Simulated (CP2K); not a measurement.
# Near-edge X-ray absorption of tetrafluoroethylene by TDDFT

Wanted: line positions and strengths at the C K and F K edges of tetrafluoroethylene.

Method: linear-response TDDFT with core-valence separation, all-electron GAPW, in CP2K 2026.2.

### Step 1. Set-up

Bond lengths: F1–C2 1.350 Å, C2–F3 1.350 Å, C2–C4 1.333 Å, C4–F5 1.350 Å, C4–F6 1.350 Å. Angles: F1–C2–F3 119.8°, F1–C2–C4 120.1°, F3–C2–C4 120.1°, C2–C4–F5 120.1°, C2–C4–F6 120.1°, F5–C4–F6 119.8°.

### Step 2. Relaxing the start structure

The start structure is a rough guess, built from the bonding pattern.

Input file run.inp:

```
&GLOBAL
  PROJECT mol
  RUN_TYPE GEO_OPT
  PRINT_LEVEL LOW
  PREFERRED_DIAG_LIBRARY SCALAPACK
&END GLOBAL
&MOTION
  &GEO_OPT
    OPTIMIZER BFGS
    MAX_ITER 60
    MAX_FORCE 6.0E-4
    MAX_DR 6.0E-3
    RMS_DR 3.0E-3
  &END GEO_OPT
&END MOTION
&FORCE_EVAL
  &DFT
    BASIS_SET_FILE_NAME BASIS_MOLOPT_UZH
    POTENTIAL_FILE_NAME POTENTIAL_UZH
    CHARGE 0
    &MGRID
      CUTOFF 320
      REL_CUTOFF 40
    &END MGRID
    &SCF
      EPS_SCF 1.0E-6
      MAX_SCF 60
    &END SCF
    &XC
      &XC_FUNCTIONAL PBE
      &END XC_FUNCTIONAL
    &END XC
  &END DFT
  &SUBSYS
    &CELL
      ABC 10 10 10
      PERIODIC XYZ
    &END CELL
    &TOPOLOGY
      &CENTER_COORDINATES
      &END CENTER_COORDINATES
    &END TOPOLOGY
    &COORD
      F    -1.303200   -0.000600    1.213100
      C    -0.665800   -0.021700    0.023300
      F    -1.381900   -0.086800   -1.119300
      C     0.665800    0.021700   -0.023300
      F     1.303200    0.000600   -1.213100
      F     1.381900    0.086800    1.119300
    &END COORD
    &KIND F
      BASIS_SET TZV2P-MOLOPT-PBE-GTH-q7
      POTENTIAL GTH-PBE-q7
    &END KIND
    &KIND C
      BASIS_SET TZV2P-MOLOPT-PBE-GTH-q4
      POTENTIAL GTH-PBE-q4
    &END KIND
  &END SUBSYS
&END FORCE_EVAL
```

Command:

```console
$ OMP_NUM_THREADS=2 cp2k.psmp -i run.inp -o run.out
```

Numbers of over 12 decimals in the logs are rounded to 6 here.

What it wrote:

```text
 [... set-up and first SCF ...]
    13 DIIS/Diag.  0.50E-06    0.4     0.00000014      -108.2829374216 -9.58E-12
  *** SCF run converged in    13 steps ***
  Electronic density on regular grids:        -35.9999857706        0.0000142294
  Core density on regular grids:               35.9999999990       -0.0000000010
  Total charge density on r-space grids:        0.0000142284
  Total charge density g-space grids:           0.0000142284
  Overlap energy of the core charge distribution:               9.15276e-07
[...]
Total charge density on r-space grids:        0.0000121020
  Total charge density g-space grids:           0.0000121020
  Overlap energy of the core charge distribution:               7.43632e-07
  Self energy of the core charge distribution:               -284.076550
  Core Hamiltonian energy:                                     80.619224
  Hartree energy:                                             117.205298
  Exchange-correlation energy:                                -22.035310
  Total energy:                                              -108.287337
 ENERGY| Total FORCE_EVAL ( QS ) energy [hartree]           -108.287337
```

It took 56 s on 2 threads of Arm Neoverse V1, shared host; peak memory 0.6 GiB.

The optimisation converged. Bond lengths (Å): F1–C2 1.341, C2–F3 1.337, C2–C4 1.343, C4–F5 1.341, C4–F6 1.337.

### Step 3. C K edge, PBEh(45%), aug-cc-pVDZ

One atom of each bonding pattern is excited: C2 (bonded to C and 2 F), counted 2 times.

Input file run.inp:

```
&GLOBAL
  PROJECT mol
  RUN_TYPE ENERGY
  PRINT_LEVEL LOW
  PREFERRED_DIAG_LIBRARY SCALAPACK
&END GLOBAL
&FORCE_EVAL
  &DFT
    BASIS_SET_FILE_NAME EMSL_BASIS_SETS
    POTENTIAL_FILE_NAME POTENTIAL
    AUTO_BASIS RI_XAS MEDIUM
    CHARGE 0
    &MGRID
      CUTOFF 300
      REL_CUTOFF 50
      NGRIDS 5
    &END MGRID
    &QS
      METHOD GAPW
    &END QS
    &POISSON
      PERIODIC NONE
      PSOLVER WAVELET
    &END POISSON
    &SCF
      SCF_GUESS ATOMIC
      EPS_SCF 1.0E-07
      MAX_SCF 60
    &END SCF
    &XC
      &XC_FUNCTIONAL
        &HYB_GGA_XC_PBEH
          _BETA 0.45
        &END HYB_GGA_XC_PBEH
      &END XC_FUNCTIONAL
      &HF
        FRACTION 0.45
        &MEMORY
          MAX_MEMORY 3000
        &END MEMORY
      &END HF
    &END XC
    &XAS_TDP
      &DONOR_STATES
        DEFINE_EXCITED BY_INDEX
        ATOM_LIST 2
        STATE_TYPES 1s
        N_SEARCH 6
        LOCALIZE
      &END DONOR_STATES
      TAMM_DANCOFF T
      N_EXCITED 30
      GRID C 150 200
      &KERNEL
        RI_REGION 3
        &XC_FUNCTIONAL
          &HYB_GGA_XC_PBEH
            _BETA 0.45
          &END HYB_GGA_XC_PBEH
        &END XC_FUNCTIONAL
        &EXACT_EXCHANGE
          FRACTION 0.45
        &END EXACT_EXCHANGE
      &END KERNEL
    &END XAS_TDP
    &LOCALIZE
    &END LOCALIZE
  &END DFT
  &SUBSYS
    &CELL
      ABC 11 11 11
      PERIODIC NONE
    &END CELL
    &TOPOLOGY
      &CENTER_COORDINATES
      &END CENTER_COORDINATES
    &END TOPOLOGY
    &COORD
      F    -1.369580    0.002751    1.184969
      C    -0.669897   -0.018322    0.040595
      F    -1.479435   -0.092630   -1.020888
      C     0.669897    0.018322   -0.040595
      F     1.369580   -0.002751   -1.184969
      F     1.479435    0.092630    1.020889
    &END COORD
    &KIND F
      BASIS_SET aug-cc-pVDZ
      POTENTIAL ALL
    &END KIND
    &KIND C
      BASIS_SET aug-cc-pVDZ
      POTENTIAL ALL
    &END KIND
  &END SUBSYS
&END FORCE_EVAL
```

What it wrote:

```text
[banner, memory and clock lines left out]
 [... set-up lines ...]
 [... banner ...]
 TOTAL NUMBERS AND MAXIMUM NUMBERS
  Total number of            - Atomic kinds:                                   2
                             - Atoms:                                          6
                             - Shell sets:                                    48
                             - Shells:                                        54
                             - Primitive Cartesian functions:                102
                             - Cartesian basis functions:                    150
                             - Spherical basis functions:                    138
  Maximum angular momentum of the orbital basis functions:                     2
 SCF PARAMETERS         Density guess:                                    ATOMIC
                        max_scf:                                              60
                        max_scf_history:                                       0
                        max_diis:                                              4
                        eps_scf:                                        1.00E-07
                        eps_scf_history:                                0.00E+00
                        eps_diis:                                       1.00E-01
                        eps_eigval:                                     1.00E-05
                        level_shift [a.u.]:                             0.000000
                        Mixing method:                           DIRECT_P_MIXING
                        No outer SCF
 Extrapolation method: initial_guess
 Number of electrons:                                                         48
 Number of occupied orbitals:                                                 24
 Number of molecular orbitals:                                                24
 Number of orbital functions:                                                138
 Number of independent orbital functions:                                    138
 SCF WAVEFUNCTION OPTIMIZATION
  Step     Update method      Time    Convergence         Total energy    Change
     1 P_Mix/Diag. 0.40E+00    6.1     0.38343388      -476.2356664428 -4.76E+02
     2 P_Mix/Diag. 0.40E+00    1.4     0.24643640      -475.6661203055  5.70E-01
     3 P_Mix/Diag. 0.40E+00    1.4     0.15012923      -475.4000555794  2.66E-01
     4 P_Mix/Diag. 0.40E+00    1.3     0.09775964      -475.2692855377  1.31E-01
     5 DIIS/Diag.  0.82E-02    1.4     0.08670923      -475.2015910466  6.77E-02
     6 DIIS/Diag.  0.92E-03    1.4     0.00135939      -475.1161341556  8.55E-02
     7 DIIS/Diag.  0.53E-03    1.3     0.00118012      -475.1161364148 -2.26E-06
     8 DIIS/Diag.  0.48E-03    1.3     0.00064508      -475.1161363907  2.41E-08
     9 DIIS/Diag.  0.46E-04    1.3     0.00005875      -475.1161367814 -3.91E-07
    10 DIIS/Diag.  0.19E-04    1.4     0.00000784      -475.1161367859 -4.50E-09
    11 DIIS/Diag.  0.12E-04    1.3     0.00000481      -475.1161367861 -1.12E-10
    12 DIIS/Diag.  0.18E-05    1.3     0.00000119      -475.1161367862 -1.02E-10
    13 DIIS/Diag.  0.41E-06    1.3     0.00000027      -475.1161367862 -3.18E-12
    14 DIIS/Diag.  0.31E-06    1.3     0.00000009      -475.1161367862  1.14E-13
  *** SCF run converged in    14 steps ***
  Electronic density on regular grids:        -32.0045964538       15.9954035462
  Core density on regular grids:               48.0000000000        0.0000000000
  Hard and soft densities (Lebedev):         -161.5314961710     -145.5360974991
  Total Rho_soft + Rho1_hard - Rho1_soft      -47.9999951256
  Total charge density (r-space):               0.0000048744
  Total Rho_soft + Rho0_soft (g-space):         0.0000042756
  Overlap energy of the core charge distribution:               3.8913e-06
  Self energy of the core charge distribution:               -476.479052
  Core Hamiltonian energy:                                    -33.918643
  Hartree energy:                                              65.583375
  Exchange-correlation energy:                                -10.218575
  Hartree-Fock Exchange energy:                               -22.717029
  GAPW| Exc from hard and soft atomic rho1:                   -19.209825
  GAPW| local Eh = 1 center integrals:                         21.843607
  Total energy:                                              -475.116137
  !===========================================================================!
  !                              XAS TDP                                      !
  !    Starting TDDFPT driven X-rays absorption spectroscopy calculations     !
  !===========================================================================!
  # Create and initialize the XAS_TDP environment
 LOCALIZE| The spread relative to a set of orbitals is computed
 LOCALIZE| Orbitals to be localized: Those with index between          1 and        6
 LOCALIZE| Spread defined by the Berry phase operator
 LOCALIZE| Optimal unitary transformation generated by Jacobi algorithm
  XAS_TDP| Reference calculation: Restricted Closed-Shell Kohn-Sham
  XAS_TDP| Tamm-Dancoff Approximation (TDA): On
  XAS_TDP| Transition Dipole Representation: VELOCITY
  XAS_TDP| EPS_PGF_XAS: 1.0E-05 (= EPS_PGF_ORB)
  XAS_TDP| EPS_FILTER: 1.0E-10
  XAS_TDP| Radial Grid(s) Info: Kind,  na,  nr
                                   C, 150, 200
  XAS_TDP| RI Region's Radius:  3.00 Ang
  XAS_TDP| XC Kernel Functional(s) used for the kernel:
 [... set-up lines ...]
  XAS_TDP| Exact Exchange Kernel: Yes
  EXACT_EXCHANGE| Scale: 0.450
  EXACT_EXCHANGE| Potential : Coulomb
  EXACT_EXCHANGE| EPS_SCREENING: 1.0E-08
  XAS_TDP| Overlap matrix occupation:  1.00
  # Localizing core orbitals for better identification
    Spread Functional     sum_in -w_i ln(|z_in|^2)    sum_in w_i(1-|z_in|^2)
                          sum_in w_i(1-|z_in|^2)/n
    Initial Spread (Berry) :                55.5054398857       41.7745072740
                                             6.9624178790
    Localization by iterative Jacobi rotation
    Localization  for spin   1 converged in      3 iterations
    Spread Functional     sum_in -w_i ln(|z_in|^2)    sum_in w_i(1-|z_in|^2)
                          sum_in w_i(1-|z_in|^2)/n
    Total Spread (Berry) :                   0.3638567049        0.3634561534
                                             0.0605760256
  # Diagonalize localized MOs wrt the KS matrix in the subspace of each excited
    atom for better donor state identification.
  # Assign the relevant subset of the    6  lowest energy MOs to excited atoms
                    Associated    Associated        Distance to   MO spread (Ang^2)
  Spin  MO index    atom index     atom kind    MO center (Ang)   -w_i ln(|z_ij|^2)
     1         5             2             C          1.486E-04           2.754E-02
  # Integrating the xc kernel on the atomic grids ...
      Excited atom, natoms in RI_REGION:
                 2                    6
  # Computing the RI 3-center Coulomb integrals ...
  # Computing the RI 3-center Exchange integrals for batch    1(/   1) of 1 atoms of kind: C
  # Start of calculations for donor state of type 1s for atom   2 of kind C
    The following localized MO(s) have been associated with the donor state(s)
    based on the overlap with the components of a minimal STO basis:
                                             Spin   MO index     overlap(sum)
                                                1          5          0.99710
    The next best overlap for spin 1 is 0.00000 for MO with index    1
    Mulliken population analysis retricted to the associated MO(s) yields:
                                                  Spin  MO index     charge
                                                     1         5      0.997
    Calculations done:
    First singlet XAS excitation energy (eV):                286.224701
  !===========================================================================!
  !     End of TDDFPT driven X-rays absorption spectroscopy calculations      !
  !===========================================================================!
 ENERGY| Total FORCE_EVAL ( QS ) energy [hartree]           -475.116137
```

Elapsed: 30 s, on 2 threads; peak memory 1.3 GiB.

138 basis functions. The leading line of an atom is its first one with 35 % of the strongest within 2.5 eV of its lowest line over the strength cut. The first lines with a strength over 0.0015, states within 0.01 eV together:

| atom | energy (eV) | states | strength, one atom |
| --- | --- | --- | --- |
| C2 (bonded to C and 2 F), 2 alike | 286.23 | 1 | 0.0658 |
|  | 287.31 | 1 | 0.0535 |
|  | 288.71 | 1 | 0.0215 |
|  | 291.24 | 1 | 0.0016 |
|  | 291.55 | 1 | 0.0075 |
|  | 291.73 | 1 | 0.0049 |
|  | 292.68 | 1 | 0.0016 |

On this uncorrected scale the thresholds (GW2X ionisation energy less its shift, from the run below) lie at C2 291.7 eV; lines above them are discretised continuum.

Broadened with Gaussians of full width 0.5 eV, alike atoms added (oscillator strength per eV; rows of zeros left out):

| E (eV) | sum |
| --- | --- |
| 285.50 | 0.001 |
| 285.75 | 0.021 |
| 286.00 | 0.141 |
| 286.25 | 0.244 |
| 286.50 | 0.107 |
| 286.75 | 0.018 |
| 287.00 | 0.068 |
| 287.25 | 0.191 |
| 287.50 | 0.137 |
| 287.75 | 0.025 |
| 288.00 | 0.001 |
| 288.25 | 0.008 |
| 288.50 | 0.049 |
| 288.75 | 0.079 |
| 289.00 | 0.033 |
| 289.25 | 0.003 |
| 290.25 | 0.001 |
| 290.75 | 0.001 |
| 291.00 | 0.004 |
| 291.25 | 0.018 |
| 291.50 | 0.040 |
| 291.75 | 0.036 |
| 292.00 | 0.011 |
| 292.25 | 0.003 |
| 292.50 | 0.007 |
| 292.75 | 0.019 |
| 293.00 | 0.066 |
| 293.25 | 0.091 |
| 293.50 | 0.033 |
| 293.75 | 0.003 |
| 294.25 | 0.001 |
| 294.50 | 0.001 |
| 294.75 | 0.001 |
| 295.00 | 0.002 |
| 295.25 | 0.006 |
| 295.50 | 0.026 |
| 295.75 | 0.043 |
| 296.00 | 0.023 |
| 296.25 | 0.013 |
| 296.50 | 0.070 |
| 296.75 | 0.147 |
| 297.00 | 0.084 |
| 297.25 | 0.016 |
| 297.50 | 0.002 |
| 298.00 | 0.006 |
| 298.25 | 0.028 |
| 298.50 | 0.058 |
| 298.75 | 0.112 |
| 299.00 | 0.133 |
| 299.25 | 0.064 |
| 299.50 | 0.022 |
| 299.75 | 0.004 |

### Step 4. GW2X correction, C K edge

Changed: GW2X switched on. The orbitals of the earlier run with this functional and basis are copied in, so most of the SCF is skipped.

Changes to run.inp since step 3:

```diff
@@ -25,3 +25,3 @@
     &SCF
-      SCF_GUESS ATOMIC
+      SCF_GUESS RESTART
       EPS_SCF 1.0E-07
@@ -64,2 +64,4 @@
       &END KERNEL
+      &GW2X
+      &END GW2X
     &END XAS_TDP
```

What it wrote:

```text
 [... SCF ...]
 Total energy:                                              -475.116137
 [...]
  # Start of calculations for donor state of type 1s for atom   2 of kind C
    The following localized MO(s) have been associated with the donor state(s)
    based on the overlap with the components of a minimal STO basis:
                                             Spin   MO index     overlap(sum)
                                                1          5          0.99710
    The next best overlap for spin 1 is 0.00000 for MO with index    1
    Mulliken population analysis retricted to the associated MO(s) yields:
                                                  Spin  MO index     charge
                                                     1         5      0.997
    - GW2X correction for donor MO with spin  1 and MO index    5:
                             iteration                convergence (eV)
                                     1                       11.076804
                                     2                        1.511473
                                     3                        0.012334
                                     4                        0.000001
      Final GW2X shift for this donor MO (eV):   6.467237
    Calculations done:
    First singlet XAS excitation energy (eV):                292.691940
    Ionization potentials for XPS (GW2X):                    298.208375
  !===========================================================================!
  !     End of TDDFPT driven X-rays absorption spectroscopy calculations      !
  !===========================================================================!
 ENERGY| Total FORCE_EVAL ( QS ) energy [hartree]           -473.452995
```

Run time: 13 s. Hardware: 2 threads; peak memory 1.2 GiB; 22 s of CPU time.

The closing ENERGY line (-473.453 Ha) differs from the SCF total energy (-475.116 Ha); it is printed after the GW2X step and isn't used here.

Against PBEh(45%) in aug-cc-pVDZ, the leading line moves by +6.46 eV, to 292.69 eV.

| atom | GW2X shift (eV) | core ionisation energy (eV) | leading line (eV) | term value (eV) |
| --- | --- | --- | --- | --- |
| C2 | 6.47 | 298.21 | 292.69 | 5.52 |

### Step 5. F K edge, PBEh(45%), aug-cc-pVDZ

One atom of each bonding pattern is excited: F1 (bonded to C), counted 4 times.

Changes to run.inp since step 4:

```diff
@@ -45,3 +45,3 @@
         DEFINE_EXCITED BY_INDEX
-        ATOM_LIST 2
+        ATOM_LIST 1
         STATE_TYPES 1s
@@ -52,3 +52,3 @@
       N_EXCITED 30
-      GRID C 150 200
+      GRID F 150 200
       &KERNEL
@@ -64,4 +64,2 @@
       &END KERNEL
-      &GW2X
-      &END GW2X
     &END XAS_TDP
```

What it wrote:

```text
 [... SCF ...]
 Total energy:                                              -475.116137
 [...]
  # Start of calculations for donor state of type 1s for atom   1 of kind F
    The following localized MO(s) have been associated with the donor state(s)
    based on the overlap with the components of a minimal STO basis:
                                             Spin   MO index     overlap(sum)
                                                1          2          0.99777
    The next best overlap for spin 1 is 0.00000 for MO with index    1
    Mulliken population analysis retricted to the associated MO(s) yields:
                                                  Spin  MO index     charge
                                                     1         2      0.998
    Calculations done:
    First singlet XAS excitation energy (eV):                683.731710
  !===========================================================================!
  !     End of TDDFPT driven X-rays absorption spectroscopy calculations      !
  !===========================================================================!
 ENERGY| Total FORCE_EVAL ( QS ) energy [hartree]           -475.116137
```

Run time: 12 s. Hardware: 2 threads; peak memory 1.2 GiB.

138 basis functions. The leading line of an atom is its first one with 35 % of the strongest within 2.5 eV of its lowest line over the strength cut. The first lines with a strength over 0.0015, states within 0.01 eV together:

| atom | energy (eV) | states | strength, one atom |
| --- | --- | --- | --- |
| F1 (bonded to C), 4 alike | 683.73 | 1 | 0.0342 |
|  | 684.88 | 1 | 0.0096 |
|  | 685.87 | 1 | 0.0045 |
|  | 686.67 | 1 | 0.0100 |
|  | 687.12 | 1 | 0.0039 |
|  | 690.05 | 1 | 0.0065 |
|  | 690.35 | 1 | 0.0048 |

On this uncorrected scale the thresholds (GW2X ionisation energy less its shift, from the run below) lie at F1 687.8 eV; lines above them are discretised continuum.

Broadened with Gaussians of full width 0.5 eV, alike atoms added (oscillator strength per eV; rows of zeros left out):

| E (eV) | sum |
| --- | --- |
| 683.00 | 0.001 |
| 683.25 | 0.020 |
| 683.50 | 0.142 |
| 683.75 | 0.254 |
| 684.00 | 0.116 |
| 684.25 | 0.014 |
| 684.50 | 0.015 |
| 684.75 | 0.059 |
| 685.00 | 0.062 |
| 685.25 | 0.017 |
| 685.50 | 0.008 |
| 685.75 | 0.029 |
| 686.00 | 0.029 |
| 686.25 | 0.018 |
| 686.50 | 0.055 |
| 686.75 | 0.076 |
| 687.00 | 0.049 |
| 687.25 | 0.033 |
| 687.50 | 0.014 |
| 687.75 | 0.003 |
| 688.25 | 0.001 |
| 688.50 | 0.007 |
| 688.75 | 0.015 |
| 689.00 | 0.009 |
| 689.25 | 0.001 |
| 689.50 | 0.002 |
| 689.75 | 0.020 |
| 690.00 | 0.060 |
| 690.25 | 0.069 |
| 690.50 | 0.035 |
| 690.75 | 0.007 |
| 691.00 | 0.009 |
| 691.25 | 0.033 |
| 691.50 | 0.035 |
| 691.75 | 0.014 |
| 692.00 | 0.014 |
| 692.25 | 0.023 |
| 692.50 | 0.027 |
| 692.75 | 0.019 |
| 693.00 | 0.017 |
| 693.25 | 0.010 |
| 693.50 | 0.004 |
| 693.75 | 0.002 |
| 694.00 | 0.004 |
| 694.25 | 0.013 |
| 694.50 | 0.016 |
| 694.75 | 0.008 |
| 695.00 | 0.008 |
| 695.25 | 0.005 |
| 695.50 | 0.001 |
| 695.75 | 0.005 |
| 696.00 | 0.021 |
| 696.25 | 0.046 |
| 696.50 | 0.040 |
| 696.75 | 0.015 |
| 697.00 | 0.020 |

[end of part 1 of 2]

[Banner, clock and machine lines of the logs are left out without a mark of their own.]

[Logs are printed without paths, hosts, clocks, repeated set-up lines and the standing remarks that a program may print on its own settings, such as how far it seeks lower states.]

[Hosts, paths, dates, database ids (printed as entryN), source tags and the programs' standing remarks are cut or masked in the printed files.]
